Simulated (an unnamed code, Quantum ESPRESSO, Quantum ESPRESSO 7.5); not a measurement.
## Gate doping of Cl-SiSi-Cl chair, 1 layer

Wanted: induced charge and band edges of Cl-SiSi-Cl chair, 1 layer beside a charged plate.

Main program and level: Quantum ESPRESSO 7.5; plane-wave DFT, PBE, GBRV ultrasoft pseudopotentials (geometry by the unnamed code with PAW datasets; geometry under PBE).

### Step 1. The structure

The cell holds 4 atoms: 2 Cl and 2 Si. Cell: a = 3.663 Å, b = 3.663 Å, c = 27.000 Å, α = 90.0°, β = 90.0°, γ = 120.0°. Vacuum lies along c.

This sheet is a model structure: its symmetry is held, and its stability is not tested here.

### Step 2. Relaxation with the unnamed code

The geometry comes first, from a plane-wave PAW code, so that the later runs on this slab share one structure.

Input file input.yaml:

```yaml
crystal:
  lattice:
    - [3.663, 0.0, 0.0]
    - [-1.8315, 3.1722510541, 0.0]
    - [0.0, 0.0, 27.0]
  atoms:
    - { symbol: Cl, position: [0.6666666667, 0.3333333333, 0.4074074074] }
    - { symbol: Si, position: [0.6666666667, 0.3333333333, 0.4862962963] }
    - { symbol: Si, position: [0.3333333333, 0.6666666667, 0.5137037037] }
    - { symbol: Cl, position: [0.3333333333, 0.6666666667, 0.5925925926] }
kpoints:
  mp_grid: { grid: [12, 12, 1] }
hamiltonian:
  xc: pbe
scf:
  occupations: { method: fermi_dirac, width: 0.05 }
  convergence: { dr2_threshold: 1.0e-08 }
efield:
  axis: 3
  dipole_correction: true
  ramp_position: 0.97
  ramp_width: 0.04
relax:
  f_tol: 0.01
  cell: { fix: [c, alpha, beta] }
output:
  write_potential: true
  write_density: true
  volumetric_format: npy
```

Launch:

```console
> dft run input.yaml --threads 4 --pin off --max-ram 8192MiB --backend cpu --events-out ev --progress --plain --runs-dir out
```

Numbers of over 12 decimals in the logs are rounded to 6 here.

The program printed:

```text
Warning: relax.cell: scf.convergence.dr2_threshold = 1e-8 eV is looser than the 4e-10 eV advised for a relaxation that steers and ends on the stress (1e-10 eV for each atom of the cell: 4). What an SCF threshold leaves in a stress goes as its square root, and in the free energy as the threshold itself, and one threshold admits the most on a small cell: [figures from the program's tests cut] Set scf.convergence.dr2_threshold to 4e-10 eV or tighter. The threshold is an SCF's pass mark: one that does not reach it within its budget of iterations ends unconverged, or closes short of it on a stop that the run arms, and scf.convergence.dr2_threshold's page says what that costs each kind of run
Engine: dft, aarch64-unknown-linux-gnu
Pseudopotentials: kind: paw
Pseudopotential: Cl, paw, valence charge 7, recommended cutoff 420 eV (normal), Cl.paw
Pseudopotential: Si, paw, valence charge 4, recommended cutoff 420 eV (normal), Si.paw
Functional definition: PBE
  parameter kappa = 0.804
  parameter beta = 0.066725
  exchange = pbe_x(kappa = kappa, mu = beta*pi^2/3)
  correlation = pbe_c(beta = beta)
Crystal: 4 atoms, lattice volume = 313.739 Å³
Basis set: ecut = 420 eV, 6091 PW (Γ), exchange–correlation on 50×50×384 points (8 copies of the dense FFT grid, shifted against one another)
Bands: 15, of which v1, the nominal top of the filled ones, is band 11 counted from 1 (10 counted from 0)
Symmetry: 6 space group operations
k-points: 19 of 144 (time reversal used)
Non-local potential: Cl, projectors of the file, l = 0: 2, l = 1: 2, l = 2: 2
Non-local potential: Si, projectors of the file, l = 0: 2, l = 1: 2, l = 2: 2
PAW form: soft (Blöchl's): semilocal exchange-correlation on the pseudo side does not see the compensation charge
PAW one-centre angular grid: Cl, 110 points (default); XC on 64 Gauss nodes
PAW one-centre angular grid: Si, 110 points (default); XC on 64 Gauss nodes
Initial density: superposition of atomic densities (neutral atoms: chi_scale 0, normalization atom), corrected by the library's trained network
Initial wavefunctions: pseudopotential atomic-orbital guess
Functional: x = pbe(κ = 0.804, μ = 0.219515), c = pbe(β = 0.066725)
SCF iter   1: F=—  HF=-3432.861972 eV  |F-HF|=—  |Δ(HF+E_count)|=         —  Δρ=1.29e-3  dr2=7.18e-3  ethr=1.77e-3  p=-0.000 e·Å  D=-2.67e-7 V/Å  ΔV_dip=0.00 eV  dr2_dipole=1.90e-8  V_vac-E_F(+/−)=5.39/5.39 eV  ⟨swp⟩=10.1  Hψ=2406  notcnv=0
efield: sawtooth ramp at fractional position 0.9700 (set: `efield.ramp_position`, or a place that a band, a saddle search or an elastic batch's reference lends), width 0.0400; the density the first Hamiltonian is built on has a dipole p = -0.000 e·Å; the dipole correction subtracts the counter field D = -2.67e-7 V/Å, which shifts the + side's vacuum level by +0.00 eV against the − side's; the planar-averaged density in the ramp window peaks in size at 1.3e-7 e/Å³
preconditioner: auto → none  [insulator: Δε(μ)=0.991 eV  Ē_g=10.052 eV  σ=0.050 eV  W_gap=1.00  n_scr=14 (ndim 8)  ℏωp=9.8 eV  f_vac=0.684  D(μ)=0.00/eV (n_scr^D=0)  ε∞_Penn≈2.0]
SCF iter   2: F=—  HF=-3432.860291 eV  |F-HF|=—  |Δ(HF+E_count)|=   1.68e-3  Δρ=5.47e-4  dr2=1.21e-3  ethr=3.26e-5  p=0.000 e·Å  D=7.38e-5 V/Å  ΔV_dip=-0.00 eV  dr2_dipole=2.26e-7  V_vac-E_F(+/−)=5.26/5.26 eV  ⟨swp⟩=2.7  Hψ=677  notcnv=0
SCF iter   3: F=—  HF=-3432.860523 eV  |F-HF|=—  |Δ(HF+E_count)|=   2.31e-4  Δρ=3.03e-4  dr2=8.00e-4  ethr=5.51e-6  p=-0.000 e·Å  D=-1.86e-4 V/Å  ΔV_dip=0.01 eV  dr2_dipole=1.40e-6  V_vac-E_F(+/−)=5.30/5.30 eV  ⟨swp⟩=2.3  Hψ=456  notcnv=0
SCF iter   4: F=—  HF=-3432.860460 eV  |F-HF|=—  |Δ(HF+E_count)|=   6.27e-5  Δρ=1.18e-4  dr2=5.64e-5  ethr=3.64e-6  p=0.000 e·Å  D=2.08e-4 V/Å  ΔV_dip=-0.01 eV  dr2_dipole=1.75e-6  V_vac-E_F(+/−)=5.26/5.26 eV  ⟨swp⟩=2.2  Hψ=410  notcnv=0
SCF iter   5: F=—  HF=-3432.860538 eV  |F-HF|=—  |Δ(HF+E_count)|=   7.82e-5  Δρ=5.39e-5  dr2=4.20e-5  ethr=2.56e-7  p=-0.001 e·Å  D=-5.03e-4 V/Å  ΔV_dip=0.01 eV  dr2_dipole=1.03e-5  V_vac-E_F(+/−)=5.27/5.26 eV  ⟨swp⟩=2.1  Hψ=449  notcnv=0
SCF iter   6: F=—  HF=-3432.860536 eV  |F-HF|=—  |Δ(HF+E_count)|=   2.14e-6  Δρ=2.83e-5  dr2=4.82e-6  ethr=1.91e-7  p=0.000 e·Å  D=1.46e-4 V/Å  ΔV_dip=-0.00 eV  dr2_dipole=8.10e-7  V_vac-E_F(+/−)=5.26/5.27 eV  ⟨swp⟩=1.5  Hψ=300  notcnv=0
SCF iter   7: F=—  HF=-3432.860607 eV  |F-HF|=—  |Δ(HF+E_count)|=   7.11e-5  Δρ=8.76e-6  dr2=3.42e-7  ethr=2.19e-8  p=0.000 e·Å  D=3.71e-5 V/Å  ΔV_dip=-0.00 eV  dr2_dipole=4.47e-8  V_vac-E_F(+/−)=5.26/5.27 eV  ⟨swp⟩=2.5  Hψ=456  notcnv=0
SCF iter   8: F=—  HF=-3432.860607 eV  |F-HF|=—  |Δ(HF+E_count)|=   4.07e-7  Δρ=2.45e-6  dr2=3.26e-8  ethr=1.55e-9  p=-0.000 e·Å  D=-6.19e-6 V/Å  ΔV_dip=0.00 eV  dr2_dipole=3.96e-11  V_vac-E_F(+/−)=5.26/5.26 eV  ⟨swp⟩=2.0  Hψ=453  notcnv=0
SCF iter   9: F=-3432.860607 eV  HF=-3432.860607 eV  |F-HF|=1.01e-9  |Δ(HF+E_count)|=   1.03e-8  Δρ=7.64e-7  dr2=3.29e-9  ethr=4.55e-11  p=-0.000 e·Å  D=-2.46e-6 V/Å  ΔV_dip=0.00 eV  dr2_dipole=6.18e-11  V_vac-E_F(+/−)=5.26/5.26 eV  ⟨swp⟩=9.0  Hψ=1933  notcnv=0
SCF 1 converged in 9 iterations: F = -3432.860607 eV  dr2 = 3.29e-9
  greatest PAW one-centre occupation: 0.910 electrons in one spin orbital (limit 2), on the Cl atom at site 3 (counted from 0), in its partial waves of l = 0
relax step   1: F+E_penalty+E_count = -3432.86060748 eV  Δ(F+E_penalty+E_count) = +0.000e0 eV  max|allowed force component| = 1.640e0 eV/Å  Δτ_max = 0.0000 Å  P = +1.548 GPa  Ω = 313.739 Å³  fix = [c, alpha, beta]  reactions: c -1.549 GPa  (9 SCF iters, accepted)
Crystal: 4 atoms, lattice volume = 345.530 Å³
Basis set: ecut = 420 eV, 6727 PW (Γ), exchange–correlation on 50×50×384 points (8 copies of the dense FFT grid, shifted against one another)
Initial density: handed on by an earlier stage of this run
Initial wavefunctions: those handed on with the density
iter 1 solved again at ethr=2.56e-4 eV; its pass at ethr=3.10e-3 eV (dr2=5.63e-2 eV) is discarded
SCF iter   1: F=—  HF=-3433.261474 eV  |F-HF|=—  |Δ(HF+E_count)|=         —  Δρ=3.97e-3  dr2=5.82e-2  ethr=2.56e-4  p=-0.000 e·Å  D=-2.24e-6 V/Å  ΔV_dip=0.00 eV  dr2_dipole=8.59e-11  V_vac-E_F(+/−)=5.00/5.00 eV  ⟨swp⟩=1.6  Hψ=2522  notcnv=0
[...]
relax step   4: F+E_penalty+E_count = -3433.31396822 eV  Δ(F+E_penalty+E_count) = -1.226e-2 eV  max|allowed force component| = 4.803e-2 eV/Å  Δτ_max = 0.0330 Å  P = +0.040 GPa  Ω = 363.025 Å³  energy of the carried Pulay correction = -9.801e-4 eV  fix = [c, alpha, beta]  reactions: c +0.084 GPa  (8 SCF iters, accepted)
[...]
relax step   5: F+E_penalty+E_count = -3433.31411033 eV  Δ(F+E_penalty+E_count) = -1.421e-4 eV  max|allowed force component| = 1.621e-2 eV/Å  Δτ_max = 0.0016 Å  P = +0.013 GPa  Ω = 363.328 Å³  energy of the carried Pulay correction = -9.857e-4 eV  fix = [c, alpha, beta]  reactions: c +0.023 GPa  (6 SCF iters, accepted)
[...]
relax step   6: F+E_penalty+E_count = -3433.31412851 eV  Δ(F+E_penalty+E_count) = -1.818e-5 eV  max|allowed force component| = 4.196e-5 eV/Å  Δτ_max = 0.0006 Å  P = -0.002 GPa  Ω = 363.579 Å³  energy of the carried Pulay correction = -9.903e-4 eV  fix = [c, alpha, beta]  reactions: c -0.006 GPa  (6 SCF iters, accepted)
Basis set: ecut = 420 eV, 7147 PW (Γ), exchange–correlation on 54×54×384 points (8 copies of the dense FFT grid, shifted against one another)
Initial wavefunctions: pseudopotential atomic-orbital guess (no wavefunctions were taken with the density)
iter 1 solved again at ethr=8.92e-7 eV; its pass at ethr=3.10e-3 eV (dr2=1.96e-4 eV) is discarded
SCF iter   1: F=—  HF=-3433.317232 eV  |F-HF|=—  |Δ(HF+E_count)|=         —  Δρ=8.30e-5  dr2=2.60e-6  ethr=8.92e-7  p=0.000 e·Å  D=6.02e-6 V/Å  ΔV_dip=-0.00 eV  dr2_dipole=1.61e-9  V_vac-E_F(+/−)=5.20/5.20 eV  ⟨swp⟩=3.3  Hψ=3170  notcnv=0
efield: sawtooth ramp at fractional position 0.9700 (set: `efield.ramp_position`, or a place that a band, a saddle search or an elastic batch's reference lends), width 0.0400; the density the first Hamiltonian is built on has a dipole p = 0.000 e·Å; the dipole correction subtracts the counter field D = 6.02e-6 V/Å, which shifts the + side's vacuum level by -0.00 eV against the − side's; the planar-averaged density in the ramp window peaks in size at 3.6e-7 e/Å³
preconditioner: auto → none  [insulator: Δε(μ)=1.275 eV  Ē_g=10.037 eV  σ=0.050 eV  W_gap=1.00  n_scr=14 (ndim 8)  ℏωp=9.1 eV  f_vac=0.692  D(μ)=0.00/eV (n_scr^D=0)  ε∞_Penn≈1.8]
SCF iter   2: F=—  HF=-3433.317526 eV  |F-HF|=—  |Δ(HF+E_count)|=   2.94e-4  Δρ=4.21e-5  dr2=7.24e-7  ethr=1.18e-8  p=-0.000 e·Å  D=-1.40e-5 V/Å  ΔV_dip=0.00 eV  dr2_dipole=6.31e-9  V_vac-E_F(+/−)=5.20/5.20 eV  ⟨swp⟩=2.0  Hψ=484  notcnv=0
SCF iter   3: F=—  HF=-3433.317597 eV  |F-HF|=—  |Δ(HF+E_count)|=   7.03e-5  Δρ=1.13e-5  dr2=1.93e-6  ethr=3.29e-9  p=0.000 e·Å  D=8.23e-5 V/Å  ΔV_dip=-0.00 eV  dr2_dipole=2.44e-7  V_vac-E_F(+/−)=5.20/5.20 eV  ⟨swp⟩=2.4  Hψ=536  notcnv=0  recentre
SCF iter   4: F=—  HF=-3433.317598 eV  |F-HF|=—  |Δ(HF+E_count)|=   1.76e-6  Δρ=2.57e-6  dr2=8.52e-8  ethr=3.29e-9  p=-0.000 e·Å  D=-2.30e-5 V/Å  ΔV_dip=0.00 eV  dr2_dipole=1.75e-8  V_vac-E_F(+/−)=5.20/5.20 eV  ⟨swp⟩=2.2  Hψ=421  notcnv=0
SCF iter   5: F=-3433.317598 eV  HF=-3433.317598 eV  |F-HF|=1.11e-8  |Δ(HF+E_count)|=   1.19e-7  Δρ=1.31e-6  dr2=2.26e-9  ethr=4.55e-11  p=0.000 e·Å  D=8.12e-7 V/Å  ΔV_dip=-0.00 eV  dr2_dipole=8.56e-11  V_vac-E_F(+/−)=5.20/5.20 eV  ⟨swp⟩=9.6  Hψ=2370  notcnv=0
SCF 7 converged in 5 iterations: F = -3433.317598 eV  dr2 = 2.26e-9
relax step   7: F+E_penalty+E_count = -3433.31759847 eV  Δ(F+E_penalty+E_count) = -3.470e-3 eV  max|allowed force component| = 1.085e-3 eV/Å  Δτ_max = 0.0000 Å  P = +0.012 GPa  Ω = 363.579 Å³  fix = [c, alpha, beta]  reactions: c -0.001 GPa  stress off target by 1.86e-2 GPa on what of the cell is left free  SCF on the basis re-selected at this cell (its energy is not comparable with the rows above)  (5 SCF iters)
basis re-selected at this cell: Δ(F+E_penalty+E_count) = -3.470e-3 eV, ΔP = +0.014 GPa vs the last step (what re-selecting the basis moved, of the pressure what is left beyond the Pulay correction that the steps carried, after the strain that the cell walked since its last selection, with what the two solves' SCF thresholds leave and, on support functions, any second-order correction that the steps lacked; it is no measure of the basis error at this ecutwfc). The dense FFT grid was sized anew with the basis: this SCF ran on 27×27×192 points, the steps before it on 25×25×192, so part of this shift can come from that change (see relax.cell in the input reference). [rest of the remark cut]
WARN: The input density's exchange-correlation potential varies sharply where the density is thin. Do not read a vacuum level from v_tot or v_xc, or from such a field of the output density. On a cell that repeats whose density bears no net charge and no dipole along the vacuum's axis use v_es (v_loc + v_h of the components); under efield.dipole_correction with no amplitude use v_es + v_field, which holds any external [...]
SCF converged after 5 iterations
Free energy (F): -3433.317598 eV
Harris-Foulkes:  -3433.317598 eV  (|F-HF|=1.11e-8)
Internal energy: -3433.317598 eV  (E = F + TS)
E sigma→0 (E₀):  -3433.317598 eV
Entropy (-TS):   -0.000000 eV (-0.000 meV/atom)
Fermi energy:    -2.718664 eV
Dipole field:    D = -0.000008 V/Å  (p = -0.000017 e·Å, saw-weighted, corrected)
Work function:   Φ+ = 5.2025 eV   Φ− = 5.2023 eV
Levels:          The Fermi level and band energies are counted from a zero that moves with the ramp; work functions are not
--- Per-component energies (eV) ---
  E_band       = -208.183292
  E_kinetic    = 402.122529
  E_local      = -8662.346833  (includes V_loc(G=0)·N_el)
  E_nonlocal   = 108.056427
  E_hartree    = 4139.175271
  E_xc         = -323.577379
  E_vxc        = -336.037116  (∫ρ·V_xc dr)
  E_paw        = -2343.766479  (= ΣΔE_a)
  E_vpaw       = 1.670350  (= ΣTr[D̂ρ^β])
  E_aug_tail   = 0.000191  (compensation charges beyond the density's cutoff)
  E_efield     = 0.000000  (sawtooth field / dipole correction)
  E_vefield    = 0.000050  (∫n·V_field dr)
  E_ewald      = 3247.018675
  E_smearing   = -0.000000  (= −TS)
  E_closure    = 0.000000  (closes the sum)
  Σ components = -3433.317598   (vs F -3433.317598, Δ=0.00e0)
--- Forces (eV/Å), atoms counted from 1 ---
  atom   1  Cl    -0.00000000     0.00000000     0.00034332
  atom   2  Si     0.00000000    -0.00000000     0.00108721
  atom   3  Si    -0.00000000     0.00000000    -0.00102880
  atom   4  Cl     0.00000000    -0.00000000    -0.00039300
  max |Σ_I F_I| component: 8.73e-6 eV/Å
--- Stress (GPa, compression-positive) ---
        0.018629      -0.000000       0.000000
       -0.000000       0.018629      -0.000000
        0.000000      -0.000000      -0.001139
  P = ⅓ Tr σ = 0.0120 GPa (0.120 kbar)
--- Band table (eV; the first three rows and the last of 19) ---
  k-point 0: bands = [... 7 lower, -5.7759, -5.7759, -3.3814, -3.3814, -2.1068, -0.2177, 0.1203, 0.1203]
  k-point 1: bands = [... 7 lower, -5.8456, -5.7907, -3.8637, -3.4832, -1.7871, -0.1365, 0.2674, 0.3832]
  k-point 2: bands = [... 7 lower, -6.0233, -5.8336, -4.6217, -3.7094, -1.4325, -0.3681, 1.0694, 1.1626]
  k-point 18: bands = [... 7 lower, -6.6405, -6.0558, -6.0558, -5.2915, 0.6282, 0.6282, 1.6336, 2.8100]
--- Relaxed structure (6 steps of the walk, 6 accepted, 1 SCFs on fresh bases) ---
  F+E_penalty+E_count = -3433.31759847 eV   max|allowed force component| = 1.085e-3 eV/Å   (the final SCF, on the basis selected at the relaxed cell)
  cell:  # Å, volume = 363.5790 Å³
    - [3.943231, 0, 0]
    - [-1.971615, 3.414938, 0]
    - [0, 0, 27.0]
  atoms:
    - { symbol: Cl, position: [0.666667, 0.333333, 0.409567] }
    - { symbol: Si, position: [0.666667, 0.333333, 0.486612] }
    - { symbol: Si, position: [0.333333, 0.666667, 0.513388] }
    - { symbol: Cl, position: [0.333333, 0.666667, 0.590433] }
```

The job ended after 13 s (4 threads of Arm Neoverse V2, shared host; peak memory 0.58 GiB).

Relaxation path:

```csv
step,energy less that of the first step (eV),largest force component (eV/Å),pressure (GPa),volume (Å³)
1,0.0000,1.6404,1.55,313.74
2,-0.3826,0.7207,0.74,345.53
3,-0.4411,0.2006,-0.08,358.04
4,-0.4534,0.0480,0.04,363.03
5,-0.4535,0.0162,0.01,363.33
6,-0.4535,0.0000,0.00,363.58
7*,-0.4570,0.0011,0.01,363.58
```

Relaxation steps marked * repeat the geometry before them on a plane-wave basis chosen anew for their cell, so energy and pressure can jump there.

Forces are held to the 6 operations that the run works with; a distortion that breaks them can't arise in this run.

```csv
cell as run,before,after,change
a (Å),3.663,3.943,+7.7 %
b (Å),3.663,3.943,+7.7 %
```

The atoms that moved most (Å, along periodic axes as changes of fractional coordinates times the final cell, across vacuum about the mean position):

```csv
atom,dx,dy,dz,length
Cl1,0.000,0.000,0.058,0.058
Cl4,0.000,0.000,-0.058,0.058
Si3,0.000,0.000,-0.009,0.009
Si2,0.000,0.000,0.009,0.009
```

Final coordinates:

```cif
data_structure
_symmetry_space_group_name_H-M 'P 1'
_symmetry_Int_Tables_number 1
_cell_length_a 3.9432
_cell_length_b 3.9432
_cell_length_c 27.0000
_cell_angle_alpha 90.000
_cell_angle_beta 90.000
_cell_angle_gamma 120.000
_cell_volume 363.58
loop_
_atom_site_label
_atom_site_type_symbol
_atom_site_fract_x
_atom_site_fract_y
_atom_site_fract_z
_atom_site_occupancy
Cl1 Cl 0.66667 0.33333 0.40957 1
Si2 Si 0.66667 0.33333 0.48661 1
Si3 Si 0.33333 0.66667 0.51339 1
Cl4 Cl 0.33333 0.66667 0.59043 1
```

This step gave:

- free energy: -3433.3176 eV
- Fermi energy: -2.719 eV
- gap by band count: 1.275 eV
- symmetry operations: 6
- dipole along the normal: -1.69e-5 e·Å
- vacuum level at the upper face over a Fermi level inside the gap: 5.203 eV
- vacuum level at the lower face over a Fermi level inside the gap: 5.202 eV

[end of part 1 of 7]

[Logs are printed without paths, hosts, clocks, repeated set-up lines and the standing remarks that a program may print on its own settings, such as how far it seeks lower states.]

[Hosts, paths, dates, database ids (printed as entryN), source tags and the programs' standing remarks are cut or masked in the printed files.]

[Maps of the electrostatic potential energy from the unnamed code leave out the sawtooth potential of an applied field or a dipole correction, so their vacuum need not be flat; planar profiles and work functions include it.]
